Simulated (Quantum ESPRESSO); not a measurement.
**Ba2SO (invented, CuAu-ordered zincblende type): deformation potentials from strained cells**

Wanted: volume and shear deformation potentials of Ba2SO (invented, CuAu-ordered zincblende type), with elastic constants from the same runs. The cell was relaxed beforehand at this level; its volume lies 14.4 % under that of the starting entry.

Method: DFT PBE, scalar-relativistic, plane waves, GBRV ultrasoft pseudopotentials, in Quantum ESPRESSO 7.5.

## Step 1: The starting structure

Symmetry: P-4m2, No. 115, tetragonal system. Conventional cell: a = 4.584 Å, b = 4.584 Å, c = 6.472 Å, α = 90.00°, β = 90.00°, γ = 90.00°. O has 4 Ba at 2.64 Å nearest. Nearest to S lie 4 Ba at 3.00 Å. Nearest to Ba lie 2 O at 2.64 Å and 2 S at 3.00 Å. Farther neighbours and most contacts between anions are not listed.

## Step 2: Ground state

The self-consistent density of the unstrained cell, on which its band runs build.

Contents of scf.in:

```
&control
   calculation = 'scf'
   prefix = 'x'
   outdir = './tmp'
   pseudo_dir = './pseudo'
   tprnfor = .true.
   tstress = .true.
/
&system
   ibrav = 0
   nat = 4
   ntyp = 3
   ecutwfc = 45.0
   ecutrho = 270.0
   occupations = 'fixed'
   nbnd = 18
/
&electrons
   conv_thr = 1.0d-12
   mixing_beta = 0.7
   electron_maxstep = 100
/
ATOMIC_SPECIES
 O      15.9990  O.upf
 S      32.0600  S.upf
 Ba    137.3270  Ba.upf
CELL_PARAMETERS angstrom
     4.584309580    0.000000000    0.000000000
     0.000000000    4.584309580    0.000000000
     0.000000000    0.000000000    6.472043862
ATOMIC_POSITIONS crystal
 O      0.000000000   0.000000000   0.000000000
 S      0.500000000   0.500000000   0.500000000
 Ba     0.000000000   0.500000000   0.201868694
 Ba     0.500000000   0.000000000   0.798131306
K_POINTS automatic
 6 6 4 0 0 0
```

Started as:

```console
> OMP_NUM_THREADS=1 mpirun -n 4 pw.x -nk 4 -in scf.in > scf.out
```

Log:

```text
Program PWSCF v.7.5

     This program is part of the open-source Quantum ESPRESSO suite
     for quantum simulation of materials; please cite
         "P. Giannozzi et al., J. Phys.:Condens. Matter 21 395502 (2009);
         "P. Giannozzi et al., J. Phys.:Condens. Matter 29 465901 (2017);
         "P. Giannozzi et al., J. Chem. Phys. 152 154105 (2020);
     in publications or presentations arising from this work. More details at

     Message from routine setup:
[...]
Computing stress (Cartesian axis) and pressure

     negative rho (up, down):  1.697E-01 0.000E+00
          total   stress  (Ry/bohr**3)                   (kbar)     P=        0.13
   0.00000085   0.00000000   0.00000000            0.13        0.00        0.00
   0.00000000   0.00000085   0.00000000            0.00        0.13        0.00
   0.00000000   0.00000000   0.00000100            0.00        0.00        0.15

     Writing all to output data dir ./tmp/x.save/ :
     XML data file, charge density, pseudopotentials, collected wavefunctions

   JOB DONE.
[key lines of the parts left out:]
!    total energy              =    -197.43380207 Ry
convergence has been achieved in  17 iterations
```

It took 29 s on 4 MPI ranks of Arm Neoverse V2, shared host; peak memory 0.21 GiB; 1.9 min of CPU time.

This step gave:

| Item | Value |
| --- | --- |
| free energy | -2686.2237 eV |
| energy per atom | -671.5559 eV |
| volume per atom | 34.00 Å³ |
| pressure | 0.01367 GPa |
| gap on the ground-state mesh | 2.146 eV |

At this level the gap is 2.15 eV on the k-mesh of the self-consistent run, which can miss the band edges.

## Step 3: Effective masses

Central differences along 13 directions give the curvature at each extremum. Two step lengths are used, which the caption names.

Contents of bands.in:

```
&control
  verbosity = 'high'
   calculation = 'bands'
   prefix = 'x'
   outdir = './tmp'
   pseudo_dir = './pseudo'
/
&system
  nbnd = 26
   ibrav = 0
   nat = 4
   ntyp = 3
   ecutwfc = 45.0
   ecutrho = 270.0
   occupations = 'fixed'
/
&electrons
  diago_full_acc = .true.
  diago_thr_init = 1.0d-9
   conv_thr = 1.0d-12
   mixing_beta = 0.7
   electron_maxstep = 100
/
ATOMIC_SPECIES
 O      15.9990  O.upf
 S      32.0600  S.upf
 Ba    137.3270  Ba.upf
CELL_PARAMETERS angstrom
     4.584309580    0.000000000    0.000000000
     0.000000000    4.584309580    0.000000000
     0.000000000    0.000000000    6.472043862
ATOMIC_POSITIONS crystal
 O      0.000000000   0.000000000   0.000000000
 S      0.500000000   0.500000000   0.500000000
 Ba     0.000000000   0.500000000   0.201868694
 Ba     0.500000000   0.000000000   0.798131306
K_POINTS crystal
 159
   0.000000000  0.000000000  0.000000000 1
   0.005836924  0.000000000  0.000000000 1
   0.000000000  0.005836924  0.000000000 1
   0.000000000  0.000000000  0.008240462 1
   0.004127329  0.004127329  0.000000000 1
   0.004127329 -0.004127329  0.000000000 1
   0.004127329  0.000000000  0.005826887 1
   0.004127329  0.000000000 -0.005826887 1
      [... 151 more points cut here ...]
```

Started as:

```console
> OMP_NUM_THREADS=1 mpirun -n 4 pw.x -nk 4 -in bands.in > bands.out
```

Log:

```text
[banner, memory and clock lines left out]
Program PWSCF v.7.5

     Atomic positions and unit cell read from directory:
     ./tmp/x.save/

     Message from routine setup:
     using ibrav=0 with symmetry is DISCOURAGED, use correct ibrav instead

     G-vector sticks info

     bravais-lattice index     =            0
     lattice parameter (alat)  =       8.6631  a.u.
     unit-cell volume          =     917.8800 (a.u.)^3
     number of atoms/cell      =            4
     number of atomic types    =            3
     number of electrons       =        32.00
[...]
k = 0.0058 0.0000 0.0000 (  4665 PWs)   bands (ev):

[...]
11.9097  12.3913

          k = 0.0000 0.0058 0.0000 (  4665 PWs)   bands (ev):

[...]
11.9097  12.3912

          k = 0.0000 0.0000 0.0058 (  4679 PWs)   bands (ev):

[...]
11.9090  12.3919

     [... levels at further points cut ...]
          k = 0.0126-0.0126-0.0126 (  4675 PWs)   bands (ev):

[...]
-6.2432  -4.7359   3.3439   3.6633   3.7272   3.7311   4.5919   4.5930
     6.8067   8.0333   8.9199  10.1428  10.7232  10.7377  10.8882  11.6468
    11.9085  12.3840

     XML data file, pseudopotentials, collected wavefunctions
```

The job ended after 70 s (4 MPI ranks; peak memory 0.16 GiB; 4.6 min of CPU time).

Numbers from this step:

| Item | Value |
| --- | --- |
| gap | 2.146 eV |
| least direct gap at the extrema | 2.204 eV |

Principal masses from central differences at 0.008 and 0.03 1/Å; none where several bands meet, where no mass tensor could be fitted or where the gap at the point is too small for a parabola; 0.04 and 0.08 1/Å away from Γ, extrapolated to zero step, since the plane-wave count jumps with k. Band extrema:

```
      band  point    k1    k2   k3  valleys in the zone  degeneracy  E - E_VBM (eV)  direct gap there (eV)  m1 (m_e)  m2 (m_e)  m3 (m_e)  DOS mass of one valley (m_e)  conductivity mass (m_e)  non-parabolicity (1/eV)
conduction      Γ     0     0    0                    1           1           2.146                  2.204     0.378     0.483     0.483                         0.445                    0.442                        -
   valence      A  -0.5  -0.5  0.5                    1           1               0                  3.339         -         -         -                             -                        -                        -
   valence      Γ     0     0    0                    1           2         -0.0581                  2.204         -         -         -                             -                        -                        -
```

The refined gap is 2.146 eV, within a few meV of the value on the ground-state mesh. Spin–orbit coupling is left out, and with these heavy atoms it can move the edges and change the masses.

## Step 4: Ground state of the strained cell: uniform, +1 %

Uniform scaling of the cell gives the volume potentials and the stiffness against it.

The cell differs from the one that the last finished run ended in (a 4.584 → 4.630 Å, b 4.584 → 4.630 Å, c 6.472 → 6.537 Å).

Contents of relax.in:

```
&control
   calculation = 'relax'
   prefix = 'x'
   outdir = './tmp'
   pseudo_dir = './pseudo'
   tprnfor = .true.
   tstress = .true.
   forc_conv_thr = 1.5d-04
   etot_conv_thr = 1.0d-06
   nstep = 40
/
&system
   ibrav = 0
   nat = 4
   ntyp = 3
   ecutwfc = 45.0
   ecutrho = 270.0
   occupations = 'fixed'
   nbnd = 18
/
&electrons
   conv_thr = 1.0d-10
   mixing_beta = 0.7
   electron_maxstep = 100
/
&ions
/
ATOMIC_SPECIES
 O      15.9990  O.upf
 S      32.0600  S.upf
 Ba    137.3270  Ba.upf
CELL_PARAMETERS angstrom
     4.630152676    0.000000000    0.000000000
     0.000000000    4.630152676    0.000000000
     0.000000000    0.000000000    6.536764301
ATOMIC_POSITIONS crystal
 O      0.000000000   0.000000000   0.000000000
 S      0.500000000   0.500000000   0.500000000
 Ba     0.000000000   0.500000000   0.201868694
 Ba     0.500000000   0.000000000   0.798131306
K_POINTS automatic
 4 4 4 0 0 0
```

Started as:

```console
> OMP_NUM_THREADS=1 mpirun -n 4 pw.x -nk 4 -in relax.in > relax.out
```

Log:

```text
[banner, memory and clock lines left out]
Program PWSCF v.7.5

     Message from routine setup:
     using ibrav=0 with symmetry is DISCOURAGED, use correct ibrav instead

     G-vector sticks info

     bravais-lattice index     =            0
     lattice parameter (alat)  =       8.7497  a.u.
     unit-cell volume          =     945.6927 (a.u.)^3
     number of atoms/cell      =            4
     number of atomic types    =            3
     number of electrons       =        32.00
[...]
bfgs converged in   6 scf cycles and   5 bfgs steps
     (criteria: energy <  1.0E-06 Ry, force <  1.5E-04 Ry/Bohr)

     End of BFGS Geometry Optimization

     Final energy             =    -197.4328480056 Ry

     File ./tmp/x.bfgs deleted, as requested
Begin final coordinates

ATOMIC_POSITIONS (crystal)
[...]
Ba               0.0000000000        0.5000000000        0.2026571588
Ba               0.5000000000        0.0000000000        0.7973428412
End final coordinates

     XML data file, charge density, pseudopotentials, collected wavefunctions
[key lines of the parts left out:]
!    total energy              =    -197.43284801 Ry
convergence has been achieved in   7 iterations
```

The job ended after 74 s (4 MPI ranks; peak memory 0.21 GiB; 4.9 min of CPU time).

Relaxation path:

```
step  energy less that of the first step (eV)  largest force (eV/Å)
   1                                   0.0000                0.0378
   2                                  -0.0001                0.0321
   3                                  -0.0001                0.0258
   4                                  -0.0002                0.0164
   5                                  -0.0002                0.0023
   6                                  -0.0002                0.0000
```

A gap read on the k-mesh alone can miss the band edges.

## Step 5: Strained cell: uniform, +1 %

The levels at the band extrema in this cell.

Contents of bands.in:

```
&control
  verbosity = 'high'
   calculation = 'bands'
   prefix = 'x'
   outdir = './tmp'
   pseudo_dir = './pseudo'
/
&system
  nbnd = 23
   ibrav = 0
   nat = 4
   ntyp = 3
   ecutwfc = 45.0
   ecutrho = 270.0
   occupations = 'fixed'
/
&electrons
  diago_full_acc = .true.
  diago_thr_init = 1.0d-9
   conv_thr = 1.0d-10
   mixing_beta = 0.7
   electron_maxstep = 100
/
ATOMIC_SPECIES
 O      15.9990  O.upf
 S      32.0600  S.upf
 Ba    137.3270  Ba.upf
CELL_PARAMETERS angstrom
     4.630152676    0.000000000    0.000000000
     0.000000000    4.630152676    0.000000000
     0.000000000    0.000000000    6.536764301
ATOMIC_POSITIONS crystal
 O      0.000000000   0.000000000   0.000000000
 S      0.500000000   0.500000000   0.500000000
 Ba     0.000000000   0.500000000   0.202657159
 Ba     0.500000000   0.000000000   0.797342841
K_POINTS crystal
 2
   0.000000000  0.000000000  0.000000000 1
   0.500000000  0.500000000  0.500000000 1
```

Started as:

```console
> OMP_NUM_THREADS=1 mpirun -n 4 pw.x -nk 4 -in bands.in > bands.out
```

Log:

```text
[banner, memory and clock lines left out]
Program PWSCF v.7.5

     Atomic positions and unit cell read from directory:
     ./tmp/x.save/

     Message from routine setup:
     using ibrav=0 with symmetry is DISCOURAGED, use correct ibrav instead

     Message from routine divide_et_impera:
     suboptimal parallelization: some nodes have no k-points

     G-vector sticks info

     bravais-lattice index     =            0
     lattice parameter (alat)  =       8.7497  a.u.
     unit-cell volume          =     945.6927 (a.u.)^3
     number of atoms/cell      =            4
[...]
ethr =  1.00E-09,  avg # of iterations = 28.0

     End of band structure calculation

          k = 0.0000 0.0000 0.0000 (  4871 PWs)   bands (ev):

   -21.5748 -21.4891 -10.5217  -7.1907  -6.9328  -6.9328  -6.6647  -6.5775
    -6.5775  -5.0351   3.1533   3.4845   3.5404   3.5404   4.3449   4.3449
     6.5043   7.7681   8.6364   9.8477  10.4067  10.4067  10.5472

          k = 0.5000 0.5000 0.3542 (  4800 PWs)   bands (ev):

   -21.5035 -21.5035 -10.8704  -7.5421  -7.2108  -6.8611  -6.8611  -6.6610
    -5.9249  -4.8025   3.6363   3.6363   3.7619   3.7619   3.9992   4.4245
     7.6847   8.1877   8.2813   8.2813  10.5439  10.8752  10.8752

     XML data file, pseudopotentials, collected wavefunctions
```

Elapsed: 2.5 s, on 4 MPI ranks; peak memory 0.16 GiB.

From the highest filled level of the list; bands 1 to 16 are filled. Levels at the listed points:

```
 k1   k2   k3  band 14 (eV)  band 15 (eV)  band 16 (eV)  band 17 (eV)  band 18 (eV)  band 19 (eV)
  0    0    0       -0.8841       -0.0796       -0.0796          2.08         3.344         4.212
0.5  0.5  0.5       -0.6626       -0.4253             0          3.26         3.763         3.857
```

## Step 6: Ground state of the strained cell: uniform, -1 %

The same strain reversed: the difference of the two runs gives the linear term.

The cell differs from the one that the last finished run ended in (a 4.630 → 4.538 Å, b 4.630 → 4.538 Å, c 6.537 → 6.407 Å).

relax.in, as its differences from that of step 4:

```diff
@@ -32,5 +32,5 @@
 CELL_PARAMETERS angstrom
-     4.630152676    0.000000000    0.000000000
-     0.000000000    4.630152676    0.000000000
-     0.000000000    0.000000000    6.536764301
+     4.538466484    0.000000000    0.000000000
+     0.000000000    4.538466484    0.000000000
+     0.000000000    0.000000000    6.407323423
 ATOMIC_POSITIONS crystal
```

Started as:

```console
> OMP_NUM_THREADS=1 mpirun -n 4 pw.x -nk 4 -in relax.in > relax.out
```

Log:

```text
[banner, memory and clock lines left out]
Program PWSCF v.7.5

     Message from routine setup:
     using ibrav=0 with symmetry is DISCOURAGED, use correct ibrav instead

     G-vector sticks info

     bravais-lattice index     =            0
     lattice parameter (alat)  =       8.5765  a.u.
     unit-cell volume          =     890.6181 (a.u.)^3
     number of atoms/cell      =            4
     number of atomic types    =            3
     number of electrons       =        32.00
[...]
bfgs converged in   6 scf cycles and   5 bfgs steps
     (criteria: energy <  1.0E-06 Ry, force <  1.5E-04 Ry/Bohr)

     End of BFGS Geometry Optimization

     Final energy             =    -197.4326271591 Ry

     File ./tmp/x.bfgs deleted, as requested
Begin final coordinates

ATOMIC_POSITIONS (crystal)
[...]
Ba               0.0000000000        0.5000000000        0.2012539935
Ba               0.5000000000        0.0000000000        0.7987460065
End final coordinates

     XML data file, charge density, pseudopotentials, collected wavefunctions
[key lines of the parts left out:]
!    total energy              =    -197.43262716 Ry
convergence has been achieved in   3 iterations
```

Wall time 66 s (4 MPI ranks); peak memory 0.21 GiB; 4.4 min of CPU time.

Hardly anything moved in the relaxation; the energy changed by under 0.2 meV an atom.

## Step 7: Strained cell: uniform, -1 %

bands.in, as its differences from that of step 5:

```diff
@@ -28,5 +28,5 @@
 CELL_PARAMETERS angstrom
-     4.630152676    0.000000000    0.000000000
-     0.000000000    4.630152676    0.000000000
-     0.000000000    0.000000000    6.536764301
+     4.538466484    0.000000000    0.000000000
+     0.000000000    4.538466484    0.000000000
+     0.000000000    0.000000000    6.407323423
 ATOMIC_POSITIONS crystal
@@ -34,4 +34,4 @@
  S      0.500000000   0.500000000   0.500000000
- Ba     0.000000000   0.500000000   0.202657159
- Ba     0.500000000   0.000000000   0.797342841
+ Ba     0.000000000   0.500000000   0.201253994
+ Ba     0.500000000   0.000000000   0.798746006
 K_POINTS crystal
```

Started as:

```console
> OMP_NUM_THREADS=1 mpirun -n 4 pw.x -nk 4 -in bands.in > bands.out
```

Log:

```text
[banner, memory and clock lines left out]
Program PWSCF v.7.5

     Atomic positions and unit cell read from directory:
     ./tmp/x.save/

     Message from routine setup:
     using ibrav=0 with symmetry is DISCOURAGED, use correct ibrav instead

     Message from routine divide_et_impera:
     suboptimal parallelization: some nodes have no k-points

     G-vector sticks info

     bravais-lattice index     =            0
     lattice parameter (alat)  =       8.5765  a.u.
     unit-cell volume          =     890.6181 (a.u.)^3
     number of atoms/cell      =            4
[...]
ethr =  1.00E-09,  avg # of iterations = 28.0

     End of band structure calculation

          k = 0.0000 0.0000 0.0000 (  4501 PWs)   bands (ev):

   -20.9117 -20.7949 -10.1900  -6.6827  -6.3058  -6.3058  -5.9888  -5.9018
    -5.9018  -4.4200   3.5387   3.8549   3.9247   3.9247   4.8573   4.8573
     7.1089   8.3041   9.2125  10.4754  11.0513  11.0513  11.2574

          k = 0.5000 0.5000 0.3542 (  4536 PWs)   bands (ev):

   -20.8142 -20.8142 -10.6086  -7.0682  -6.6359  -6.2332  -6.2332  -6.0163
    -5.1317  -4.1545   4.0412   4.0412   4.2257   4.2257   4.4904   4.8931
     8.3144   8.7217   8.8166   8.8166  11.2412  11.6179  11.6179

     XML data file, pseudopotentials, collected wavefunctions
```

Run time: 2.4 s. Hardware: 4 MPI ranks; peak memory 0.15 GiB.

From the highest filled level of the list; bands 1 to 16 are filled. Levels at the listed points:

```
 k1   k2   k3  band 14 (eV)  band 15 (eV)  band 16 (eV)  band 17 (eV)  band 18 (eV)  band 19 (eV)
  0    0    0       -0.9684       -0.0357       -0.0357         2.216         3.411         4.319
0.5  0.5  0.5       -0.6673       -0.4026             0         3.421         3.829         3.924
```

## Step 8: Ground state of the strained cell: along x, +1 %

A stretch along x gives the potentials and stresses for that axis.

The cell differs from the one that the last finished run ended in (a 4.538 → 4.630 Å, b 4.538 → 4.584 Å, c 6.407 → 6.472 Å).

relax.in, as its differences from that of step 6:

```diff
@@ -32,5 +32,5 @@
 CELL_PARAMETERS angstrom
-     4.538466484    0.000000000    0.000000000
-     0.000000000    4.538466484    0.000000000
-     0.000000000    0.000000000    6.407323423
+     4.630152676    0.000000000    0.000000000
+     0.000000000    4.584309580    0.000000000
+     0.000000000    0.000000000    6.472043862
 ATOMIC_POSITIONS crystal
```

Started as:

```console
> OMP_NUM_THREADS=1 mpirun -n 4 pw.x -nk 4 -in relax.in > relax.out
```

Log:

```text
[banner, memory and clock lines left out]
Program PWSCF v.7.5

     Message from routine setup:
     using ibrav=0 with symmetry is DISCOURAGED, use correct ibrav instead

     G-vector sticks info

     bravais-lattice index     =            0
     lattice parameter (alat)  =       8.7497  a.u.
     unit-cell volume          =     927.0588 (a.u.)^3
     number of atoms/cell      =            4
     number of atomic types    =            3
     number of electrons       =        32.00
[...]
bfgs converged in   6 scf cycles and   5 bfgs steps
     (criteria: energy <  1.0E-06 Ry, force <  1.5E-04 Ry/Bohr)

     End of BFGS Geometry Optimization

     Final energy             =    -197.4336381222 Ry

     File ./tmp/x.bfgs deleted, as requested
Begin final coordinates

ATOMIC_POSITIONS (crystal)
[...]
Ba               0.0000000000        0.5000000000        0.2026204153
Ba               0.5000000000        0.0000000000        0.7989107696
End final coordinates

     XML data file, charge density, pseudopotentials, collected wavefunctions
[key lines of the parts left out:]
!    total energy              =    -197.43363812 Ry
convergence has been achieved in   9 iterations
```

It took 93 s on 4 MPI ranks; peak memory 0.22 GiB.

The steps of the relaxation:

```
step  energy less that of the first step (eV)  largest force (eV/Å)
   1                                   0.0000                0.0452
   2                                  -0.0001                0.0383
   3                                  -0.0002                0.0306
   4                                  -0.0003                0.0192
   5                                  -0.0004                0.0042
   6                                  -0.0004                0.0021
```

First to last step the energy falls by 0.000 eV; the largest move, 0.006 Å, is that of S2.

[end of part 1 of 3]

[Launcher and loader lines and one remark on files are left out of these logs.]

[Logs are printed without paths, hosts, clocks, repeated set-up lines and the standing remarks that a program may print on its own settings, such as how far it seeks lower states.]

[Hosts, paths, dates, database ids (printed as entryN), source tags and the programs' standing remarks are cut or masked in the printed files.]
